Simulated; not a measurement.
# One crystal, many levels of theory: GaS/GaS/GaS (GaSe type multilayer)

Which level of theory is worth its cost for the gap of GaS/GaS/GaS (GaSe type multilayer)?

Calculated with an electronic-structure code; density functionals, hybrids and G0W0, plane waves, PAW.

### 1. Set-up

The cell holds 12 atoms: 6 Ga and 6 S. Cell: a = 3.593 Å, b = 3.593 Å, c = 63.400 Å, α = 90.0°, β = 90.0°, γ = 120.0°. Regions: layer 1 (GaS), 4 atoms (2 Ga and 2 S); layer 2 (GaS), 4 atoms (2 Ga and 2 S); layer 3 (GaS), 4 atoms (2 Ga and 2 S). Vacuum lies along c.

The structure was relaxed with PBE-D3(BJ). The runs that relaxed it are not among those shown. The Coulomb interaction is cut off across the vacuum.

### 2. PBE on the 6×6×1 mesh

The cheap functional maps the bands first; the places of the edges decide which points the dearer methods must see.

This step: DFT, PBE, plane waves, PAW; PAW set soft_1.

File input.yaml:

```yaml
crystal:
  lattice:
    - [3.5928531271, 0.0, 0.0]
    - [-1.7964265635, 3.1115020801, 0.0]
    - [0.0, 0.0, 63.4]
  atoms:
    - { symbol: Ga, position: [0.3333333333, 0.6666666667, 0.3974337625] }
    - { symbol: Ga, position: [0.3333333333, 0.6666666667, 0.3587999291] }
    - { symbol: S, position: [0.6666666667, 0.3333333333, 0.4145756687] }
    - { symbol: S, position: [0.6666666667, 0.3333333333, 0.3415912293] }
    - { symbol: Ga, position: [0.6666666667, 0.3333333333, 0.5193081373] }
    - { symbol: Ga, position: [0.6666666667, 0.3333333333, 0.4806918627] }
    - { symbol: S, position: [0.3333333333, 0.6666666667, 0.5364400293] }
    - { symbol: S, position: [0.3333333333, 0.6666666667, 0.4635599707] }
    - { symbol: Ga, position: [0.3333333333, 0.6666666667, 0.6412000709] }
    - { symbol: Ga, position: [0.3333333333, 0.6666666667, 0.6025662375] }
    - { symbol: S, position: [0.6666666667, 0.3333333333, 0.6584087707] }
    - { symbol: S, position: [0.6666666667, 0.3333333333, 0.5854243313] }
  periodic: [true, true, false]
kpoints:
  mp_grid: { grid: [6, 6, 1] }
  band_path:
    path:
      - [0, 0, 0]
      - [0.5, 0, 0]
      - [0.3333333333333, 0.3333333333333, 0]
      - [0, 0, 0]
    npoints: 10
hamiltonian:
  xc: pbe
  pseudopotentials: { kind: paw, paw: { folder: soft_1 } }
scf:
  occupations: { method: fermi_dirac, width: 0.02 }
  n_extra_bands: 8
output:
  eigenvalues: true
  write_density: true
  write_potential: true
  elf: true
  volumetric_format: npy
```

Run with:

```sh
> dft run input.yaml --threads 3 --pin off --max-ram 92160MiB --backend cuda --events-out ev --progress --plain --runs-dir out --devices 1 --max-vram 13GiB
```

Numbers of over 12 decimals in the logs are rounded to 6 here.

What it wrote:

```text
scf.n_extra_bands = 8 over 57 filled bands (N_el = 114.0): the run solves 65 bands
GPUs: using 1 of 1 available (devices: 1).
Engine: dft, x86_64-unknown-linux-gnu
Pseudopotentials: kind: paw
Pseudopotential: Ga, paw, valence charge 13, recommended cutoff 420 eV (normal), soft_1/Ga.paw
Pseudopotential: S, paw, valence charge 6, recommended cutoff 420 eV (normal), soft_1/S.paw
Functional definition: PBE
  parameter kappa = 0.804
  parameter beta = 0.066725
  exchange = pbe_x(kappa = kappa, mu = beta*pi^2/3)
  correlation = pbe_c(beta = beta)
device memory: the entry about to start is reckoned to put 6.8 GiB on a device that reports 43.5 GiB free (of which the cap on the GPU budget leaves the run 13.0 GiB)
GPU FFT provider: cuFFT
GPU libraries: cuBLAS 13.8.2, cuFFT 12.4.0, cuSOLVER 12.3.4
Crystal: 12 atoms, lattice volume = 708.759 Å³
Basis set: ecut = 420 eV, 13639 PW (Γ)
Bands: 65, of which v1, the nominal top of the filled ones, is band 57 counted from 1 (56 counted from 0)
Symmetry: 12 space group operations
Space group: P-6m2 (ITA 187), of the structure as read, at distance tolerance 8.9e-5 Å
k-points: 7 of 36 (time reversal used)
Non-local potential: Ga, projectors of the file, l = 0: 2, l = 1: 2, l = 2: 3, l = 3: 1
Non-local potential: S, projectors of the file, l = 0: 2, l = 1: 2, l = 2: 1
PAW form: soft (Blöchl's): semilocal exchange-correlation on the pseudo side does not see the compensation charge
PAW one-centre angular grid: Ga, 590 points (default); XC on 64 Gauss nodes
PAW one-centre angular grid: S, 110 points (default); XC on 64 Gauss nodes
Initial density: superposition of atomic densities (neutral atoms: chi_scale 0, normalization atom)
Initial wavefunctions: pseudopotential atomic-orbital guess
GPU buffer pool allocated for 270000 grid points (all kernels)
GPU transforms: local potential and band sums: pruned to the plane-wave sphere, on 25×25×432
Functional: x = pbe(κ = 0.804, μ = 0.219515), c = pbe(β = 0.066725)
SCF iter   1: F=—  HF=-28119.574776 eV  |F-HF|=—  |Δ(HF+E_count)|=         —  Δρ=2.65e-2  dr2=5.63e0  ethr=3.10e-3  ⟨swp⟩=13.0  Hψ=2773  notcnv=0
preconditioner: auto → Resta (q_TF=auto, 2.012 Å⁻¹)  ε∞=2.3  [insulator: Δε(μ)=2.165 eV  Ē_g=13.167 eV  σ=0.020 eV  W_gap=1.00  n_scr=40 (ndim 8)  ℏωp=14.9 eV  f_vac=0.627  D(μ)=0.00/eV (n_scr^D=0)  ε∞_Penn≈2.3  vacuum switching on, ρ_ref=1.3e-2 e/Å³]
SCF iter   2: F=—  HF=-28118.347711 eV  |F-HF|=—  |Δ(HF+E_count)|=    1.23e0  Δρ=1.40e-2  dr2=1.01e0  ethr=3.10e-3  ⟨swp⟩=4.7  Hψ=1155  notcnv=0  defer=14
SCF iter   3: F=—  HF=-28118.279006 eV  |F-HF|=—  |Δ(HF+E_count)|=   6.87e-2  Δρ=5.98e-3  dr2=2.02e-1  ethr=8.88e-4  ⟨swp⟩=4.4  Hψ=1123  notcnv=0  defer=14
SCF iter   4: F=—  HF=-28118.275096 eV  |F-HF|=—  |Δ(HF+E_count)|=   3.91e-3  Δρ=1.58e-3  dr2=1.24e-2  ethr=1.77e-4  ⟨swp⟩=3.4  Hψ=1103  notcnv=0  defer=14
SCF iter   5: F=—  HF=-28118.275376 eV  |F-HF|=—  |Δ(HF+E_count)|=   2.80e-4  Δρ=4.31e-4  dr2=2.66e-3  ethr=1.09e-5  ⟨swp⟩=2.6  Hψ=1033  notcnv=0  defer=14
SCF iter   6: F=—  HF=-28118.274599 eV  |F-HF|=—  |Δ(HF+E_count)|=   7.76e-4  Δρ=1.95e-4  dr2=8.06e-4  ethr=2.34e-6  ⟨swp⟩=2.9  Hψ=1022  notcnv=0  defer=14
SCF iter   7: F=—  HF=-28118.274802 eV  |F-HF|=—  |Δ(HF+E_count)|=   2.02e-4  Δρ=9.71e-5  dr2=1.75e-4  ethr=7.07e-7  ⟨swp⟩=2.6  Hψ=762  notcnv=0  defer=14
SCF iter   8: F=—  HF=-28118.274667 eV  |F-HF|=—  |Δ(HF+E_count)|=   1.34e-4  Δρ=3.63e-5  dr2=2.20e-5  ethr=1.54e-7  ⟨swp⟩=3.0  Hψ=936  notcnv=0  defer=14
SCF iter   9: F=—  HF=-28118.275029 eV  |F-HF|=—  |Δ(HF+E_count)|=   3.62e-4  Δρ=9.80e-6  dr2=8.14e-7  ethr=1.93e-8  ⟨swp⟩=2.1  Hψ=845  notcnv=0  defer=14
SCF iter  10: F=—  HF=-28118.275029 eV  |F-HF|=—  |Δ(HF+E_count)|=   3.52e-7  Δρ=3.06e-6  dr2=1.18e-7  ethr=7.14e-10  ⟨swp⟩=3.0  Hψ=1248  notcnv=0  defer=14
SCF iter  11: F=-28118.275029 eV  HF=-28118.275029 eV  |F-HF|=6.49e-9  |Δ(HF+E_count)|=   9.41e-9  Δρ=8.32e-7  dr2=4.87e-9  ethr=8.77e-11  ⟨swp⟩=17.0  Hψ=1749  notcnv=0
SCF 1 converged in 11 iterations: F = -28118.275029 eV  dr2 = 4.87e-9
[...]
device memory: the entry about to start is reckoned to put 4.9 GiB on a device that reports 39.9 GiB free (of which the cap on the GPU budget leaves the run 13.0 GiB)
NSCF: frozen V_eff on 31 k-points
WARN: The output density's exchange-correlation potential varies sharply where the density is thin. Do not read a vacuum level from v_tot or v_xc, or from such a field of the output density. On a cell that repeats whose density bears no net charge and no dipole along the vacuum's axis use v_es (v_loc + v_h of the components); under efield.dipole_correction with no amplitude use v_es + v_field, which holds any externa [...]
SCF converged after 11 iterations
Free energy (F): -28118.275029 eV
Harris-Foulkes:  -28118.275029 eV  (|F-HF|=6.49e-9)
Internal energy: -28118.275029 eV  (E = F + TS)
E sigma→0 (E₀):  -28118.275029 eV
Fermi energy:    -4.876626 eV
--- Per-component energies (eV) ---
  E_band       = -1829.432784
  E_kinetic    = 1302.118025
  E_local      = -885375.560851  (includes V_loc(G=0)·N_el)
  E_nonlocal   = -350.216639
  E_hartree    = 442962.070016
  E_xc         = -911.593709
  E_vxc        = -829.525131  (∫ρ·V_xc dr)
  E_paw        = -15600.582737  (= ΣΔE_a)
  E_vpaw       = -2500.404941  (= ΣTr[D̂ρ^β])
  E_aug_tail   = -0.001278  (compensation charges beyond the density's cutoff)
  E_ewald      = 429855.492142
  E_smearing   = -0.000000  (= −TS)
  E_closure    = -0.000000  (closes the sum)
  Σ components = -28118.275029   (vs F -28118.275029, Δ=0.00e0)
--- Band table (eV; the first three rows and the last of 7) ---
  k-point 0: bands = [... 53 lower, -6.9839, -6.8042, -6.3228, -5.8045, -3.8298, -3.5711, -3.3241, -2.7075, ... 4 higher]
  k-point 1: bands = [... 53 lower, -7.3231, -6.5076, -6.2005, -5.9016, -2.7924, -2.7144, -2.6177, -2.4573, ... 4 higher]
  k-point 2: bands = [... 53 lower, -7.8913, -6.7537, -6.7048, -6.6814, -3.6880, -3.5070, -3.3084, -3.2009, ... 4 higher]
  k-point 6: bands = [... 53 lower, -7.8557, -7.5839, -7.4987, -7.4730, -3.7306, -3.5465, -3.3597, -2.4108, ... 4 higher]
```

Wall time 10 s (1 × NVIDIA H100 80GB HBM3 (shared by 6 runs) with 3 threads of AMD EPYC 7R13 (Zen 3), shared host); peak memory 1.2 GiB; 14 s of CPU time.

In the SCF lines HF is the Harris–Foulkes energy and dr2 the Hartree energy of the density residual, in eV; the loop may stop once dr2 is under the threshold and the program's other checks hold. Hψ counts applications of the Hamiltonian.

This step gave:

```yaml
filled_bands: 57
gap: 1.869 eV
valence_top_at: k = (0.033, 0.033, 0.000)
conduction_bottom_at: M
least_direct_gap: 1.975 eV
cell_height: 63.4 Å
thickness_between_outer_atoms: 20.09 Å
ionisation_potential_top_face: 5.796 eV
electron_affinity_top_face: 3.928 eV
```

The gap is indirect, with the least direct gap 0.11 eV higher.

### 3. PBE+SOC on the 6×6×1 mesh

Spin-orbit coupling can split or shift the edges; a non-collinear run measures by how much.

This step: DFT, PBE with spin-orbit coupling, plane waves, PAW; PAW set soft_1.

Changes to input.yaml since step 2:

```diff
@@ -23,18 +23,17 @@
     path:
-      - [0, 0, 0]
-      - [0.5, 0, 0]
-      - [0.3333333333333, 0.3333333333333, 0]
-      - [0, 0, 0]
-    npoints: 10
+      - [0.0, 0.0, 0.0]
+      - [0.5, 0.0, 0.0]
+      - [0.3333333333, 0.3333333333, 0.0]
+      - [0.0333333333, 0.0333333333, 0.0]
+    npoints: 1
 hamiltonian:
   xc: pbe
-  pseudopotentials: { kind: paw, paw: { folder: soft_1 } }
+  pseudopotentials: { kind: paw_fr, paw: { folder: soft_1 } }
 scf:
-  occupations: { method: fermi_dirac, width: 0.02 }
-  n_extra_bands: 8
+  occupations: { method: fixed }
+  n_extra_bands: 16
+magnetization:
+  noncollinear: true
+  spin_orbit: true
 output:
   eigenvalues: true
-  write_density: true
-  write_potential: true
-  elf: true
-  volumetric_format: npy
```

What it wrote:

```text
[...]
GPUs: using 1 of 1 available (devices: 1).
[...]
non-collinear run that drives no moment, with spin-orbit: no starting moment large enough to seed its density (crystal.atoms[].spin), no starting occupations that ask for one, no magnetisation constraint and no magnetic field, so the semilocal B_xc is pinned to zero
[...]
GPU FFT provider: cuFFT
GPU libraries: cuBLAS 13.8.2, cuFFT 12.4.0, cuSOLVER 12.3.4
Crystal: 12 atoms, lattice volume = 708.759 Å³
Basis set: ecut = 420 eV, 13639 PW (Γ)
Bands: 130, of which v1, the nominal top of the filled ones, is band 114 counted from 1 (113 counted from 0)
Symmetry: 12 space group operations + 12 with time reversal
[...]
k-points: 7 of 36 (time reversal used)
Projection manifold: j_resolved (fully-relativistic pseudo-atomic orbitals)
[...]
GPU buffer pool allocated for 270000 grid points (all kernels)
[...]
site 7: m = (+0.0000, +0.0000, +0.0000) μB, |m| = 0.0000 μB  (R = 0.97 Å)
  site 8: m = (+0.0000, +0.0000, +0.0000) μB, |m| = 0.0000 μB  (R = 0.97 Å)
  site 9: m = (+0.0000, +0.0000, +0.0000) μB, |m| = 0.0000 μB  (R = 0.97 Å)
  site 10: m = (+0.0000, +0.0000, +0.0000) μB, |m| = 0.0000 μB  (R = 0.97 Å)
  site 11: m = (+0.0000, +0.0000, +0.0000) μB, |m| = 0.0000 μB  (R = 0.97 Å)
Free energy (F): -28118.788233 eV
[...]
Internal energy: -28118.788233 eV  (E = F + TS)
E sigma→0 (E₀):  -28118.788233 eV
Fermi energy:    -5.802400 eV
[...]
--- Band table (eV; the first three rows and the last of 7) ---
  k-point 0: bands = [... 110 lower, -6.3197, -6.3197, -5.8024, -5.8024, -3.8293, -3.8293, -3.5706, -3.5706, ... 12 higher]
  k-point 1: bands = [... 110 lower, -6.1994, -6.1994, -5.9007, -5.9007, -2.7919, -2.7919, -2.7141, -2.7141, ... 12 higher]
  k-point 2: bands = [... 110 lower, -6.7040, -6.7040, -6.6807, -6.6807, -3.6879, -3.6879, -3.5069, -3.5069, ... 12 higher]
  k-point 6: bands = [... 110 lower, -7.5086, -7.4891, -7.4831, -7.4631, -3.7311, -3.7295, -3.5559, -3.5358, ... 12 higher]
[key lines of the parts left out:]
SCF converged after 11 iterations
Magnetization: |M| = 0.0000 μB,  M = (+0.0000, +0.0000, +0.0000) μB
```

Elapsed: 8.4 s, on 1 × NVIDIA H100 80GB HBM3 (shared by 6 runs) with 3 threads; peak memory 1.3 GiB.

Numbers from this step:

| Quantity | Value |
| --- | --- |
| gap | 1.867 eV |
| valence top at | k = (0.033, 0.033, 0.000) |
| conduction bottom at | M |
| least direct gap | 1.973 eV |
| cell height | 63.4 Å |
| thickness between outer atoms | 20.09 Å |
| ionisation potential (top face) | 5.794 eV |
| electron affinity (top face) | 3.927 eV |

The gap is that of PBE.

### 4. HSE06 on the 6×6×1 mesh

The screened hybrid is the usual rung above semilocal functionals: a quarter of exact exchange, cut off beyond a few ångström.

This step: DFT, HSE06, plane waves, PAW; PAW set soft_1.

Changes to input.yaml since step 3:

```diff
@@ -29,11 +29,12 @@
 hamiltonian:
-  xc: pbe
-  pseudopotentials: { kind: paw_fr, paw: { folder: soft_1 } }
+  xc: hse06
+  pseudopotentials: { kind: paw, paw: { folder: soft_1 } }
 scf:
   occupations: { method: fixed }
-  n_extra_bands: 16
-magnetization:
-  noncollinear: true
-  spin_orbit: true
+  n_extra_bands: 8
 output:
   eigenvalues: true
+  write_density: true
+  write_potential: true
+  elf: true
+  volumetric_format: npy
```

What it wrote:

```text
[...]
GPUs: using 1 of 1 available (devices: 1).
[...]
davidson cushion auto → on  (no smearing: the cushion is to keep the highest requested band from converging to the state above it; pin scf.eigensolver.cushion to override)
[...]
GPU FFT provider: cuFFT
GPU libraries: cuBLAS 13.8.2, cuFFT 12.4.0, cuSOLVER 12.3.4
Crystal: 12 atoms, lattice volume = 708.759 Å³
Basis set: ecut = 420 eV, 13639 PW (Γ)
[...]
k-point 0: bands = [... 53 lower, -7.6736, -7.4219, -6.9040, -6.3625, -3.4032, -3.1537, -2.8946, -2.2899, ... 4 higher]
  k-point 1: bands = [... 53 lower, -8.0415, -7.1293, -6.8035, -6.4852, -2.3158, -2.2450, -2.1459, -2.0957, ... 4 higher]
  k-point 2: bands = [... 53 lower, -8.6629, -7.3785, -7.3347, -7.3139, -3.4865, -3.2956, -3.0849, -2.7797, ... 4 higher]
  k-point 6: bands = [... 53 lower, -8.6857, -8.2541, -8.1873, -8.1612, -3.6151, -3.4248, -3.2304, -1.9249, ... 4 higher]
  the weakly bound empty levels are not read free of the cell's end (exact_exchange)
[key lines of the parts left out:]
Free energy (F): -28124.814707 eV
Fermi energy:    -6.362497 eV
```

It took 91 s on 1 × NVIDIA H100 80GB HBM3 (shared by 6 runs) with 3 threads; peak memory 2.5 GiB.

This step gave:

- gap: 2.577 eV
- valence top at: k = (0.033, 0.033, 0.000)
- conduction bottom at: M
- least direct gap: 2.959 eV
- ionisation potential (top face): 6.361 eV
- electron affinity (top face): 3.784 eV

The gap stands +0.71 eV against PBE.

### 5. G0W0@PBE, 6×6×1 mesh, 942 empty bands, screening to 70 eV, PAW set soft_1 files

G0W0 replaces the xc potential by the self-energy, built once from these orbitals. Only a window of levels is corrected, while the sums run over the empty bands that the input names. This step takes PAW set soft_1 files.

This step: G0W0 on PBE, plane waves, PAW; PAW set soft_1.

Changes to input.yaml since step 4:

```diff
@@ -21,11 +21,4 @@
   mp_grid: { grid: [6, 6, 1] }
-  band_path:
-    path:
-      - [0.0, 0.0, 0.0]
-      - [0.5, 0.0, 0.0]
-      - [0.3333333333, 0.3333333333, 0.0]
-      - [0.0333333333, 0.0333333333, 0.0]
-    npoints: 1
 hamiltonian:
-  xc: hse06
+  xc: pbe
   pseudopotentials: { kind: paw, paw: { folder: soft_1 } }
@@ -33,8 +26,8 @@
   occupations: { method: fixed }
-  n_extra_bands: 8
-output:
-  eigenvalues: true
-  write_density: true
-  write_potential: true
-  elf: true
-  volumetric_format: npy
+  convergence: { dr2_threshold: 1.0e-10 }
+gw:
+  n_empty_bands: 942
+  ecut_chi: 70.0
+  qp_bands: [v4, c4]
+  qp_kpoints: band_edges
+  screening: { model: contour_deformation }
```

What it wrote:

```text
GPUs: using 1 of 1 available (devices: 1).
[...]
GPU FFT provider: cuFFT
GPU libraries: cuBLAS 13.8.2, cuFFT 12.4.0, cuSOLVER 12.3.4
Crystal: 12 atoms, lattice volume = 708.759 Å³
Basis set: ecut = 420 eV, 13639 PW (Γ)
Bands: 69, of which v1, the nominal top of the filled ones, is band 57 counted from 1 (56 counted from 0)
Symmetry: 12 space group operations
[...]
k-points: 7 of 36 (time reversal used)
[...]
1    61     -2.4574    -7.7865    -3.9052   -12.3034  0.7850    -1.8396    -1.8457  root
[...]
6    58     -3.7307    -7.0930    -3.3364   -10.7194  0.7921    -3.4397    -3.4407  root
     6    59     -3.5466    -7.3211    -3.3506   -11.0087  0.7879    -3.2080    -3.2095  root
     6    60     -3.3598    -7.6111    -3.4186   -11.3723  0.7859    -3.0155    -3.0171  root
     6    61     -2.4108    -9.8635    -3.8543   -14.5706  0.7739    -1.5458    -1.5581  root
[key lines of the parts left out:]
SCF converged after 14 iterations
Free energy (F): -28118.275029 eV
Fermi energy:    -5.804598 eV
```

It took 96 s on 1 × NVIDIA H100 80GB HBM3 (shared by 6 runs) with 3 threads; peak memory 4.1 GiB; 2.5 min of CPU time.

This step gave:

```yaml
bands_summed: 999
plane_waves_in_the_screening_matrix: 1029
g0w0_gap_on_the_mesh: 2.714 eV
k_of_the_valence_top: 0, 0, 0
k_of_the_conduction_bottom: 0, -0.5, 0
starting_gap_on_the_mesh: 1.877 eV
least_direct_g0w0_gap_on_the_computed_points: 3.149 eV
```

The gap on the mesh goes from 1.88 eV to 2.71 eV, a correction of +0.84 eV. Between the two edge states, bare exchange in place of the xc potential would open the gap by 5.65 eV, and correlation takes back 4.82 eV.

### 6. All levels together

Times are wall times on 1 × NVIDIA H100 80GB HBM3 (shared by 6 runs) with 3 threads of AMD EPYC 7R13 (Zen 3), shared host, good to a factor of about two. G0W0 rows are gaps on the mesh, lowered by the amount that the mesh misses the start's edges, a rough step that assumes the same correction there, and left as they are where G0W0 moved an edge. Each GW time includes its own self-consistent start, and the row with a band path holds that path's cost.

| level | mesh | empty bands, cutoff | gap (eV) | least direct gap (eV) | time |
| --- | --- | --- | --- | --- | --- |
| PBE | 6×6×1 | - | 1.87 | 1.97 | 10 s |
| PBE+SOC | 6×6×1 | - | 1.87 | 1.97 | 8.4 s |
| HSE06 | 6×6×1 | - | 2.58 | 2.96 | 91 s |
| G0W0@PBE | 6×6×1 | 942, 70 eV | 2.71 | - | 96 s |

### 7. Results

| Item | Value |
| --- | --- |
| PBE | 1.87 eV |
| PBE+SOC | 1.87 eV |
| HSE06 | 2.58 eV |
| G0W0@PBE | 2.71 eV (999 bands) |
| how G0W0 is read | gap on the mesh, lowered by the amount that the mesh misses the start's edges, a rough step that assumes the same correction there |
| known limits | not at the basis limit; coarse mesh for a sheet; no spin-orbit coupling |

The lowest rung within 0.25 eV of G0W0@PBE is HSE06 (2.58 eV). Of the functionals, HSE06 lies nearest G0W0@PBE (−0.13 eV). Spin-orbit coupling changes the PBE gap by −0.001 eV; only rows marked SOC hold it. Bands and cutoff are finite, so the gap is not at the basis limit. The miss can reach some tenths of an eV and take either sign; the mesh is an error of its own. The mesh in the plane is coarse for a sheet; gap and any exciton binding can still move on denser ones.

[Paths, hosts, dates, memory and timing lines, banners, echoed tables and standing remarks are left out of the program output.]

[Logs are printed without paths, hosts, clocks, repeated set-up lines and the standing remarks that a program may print on its own settings, such as how far it seeks lower states.]

[Runs of the session that timed out or met a known fault of the program may be left out.]

[Cells called generated may have been cut or substituted from an entry of the Crystallography Open Database or the Materials Project.]

[Hosts, paths, dates, database ids (printed as entryN), source tags and the programs' standing remarks are cut or masked in the printed files.]
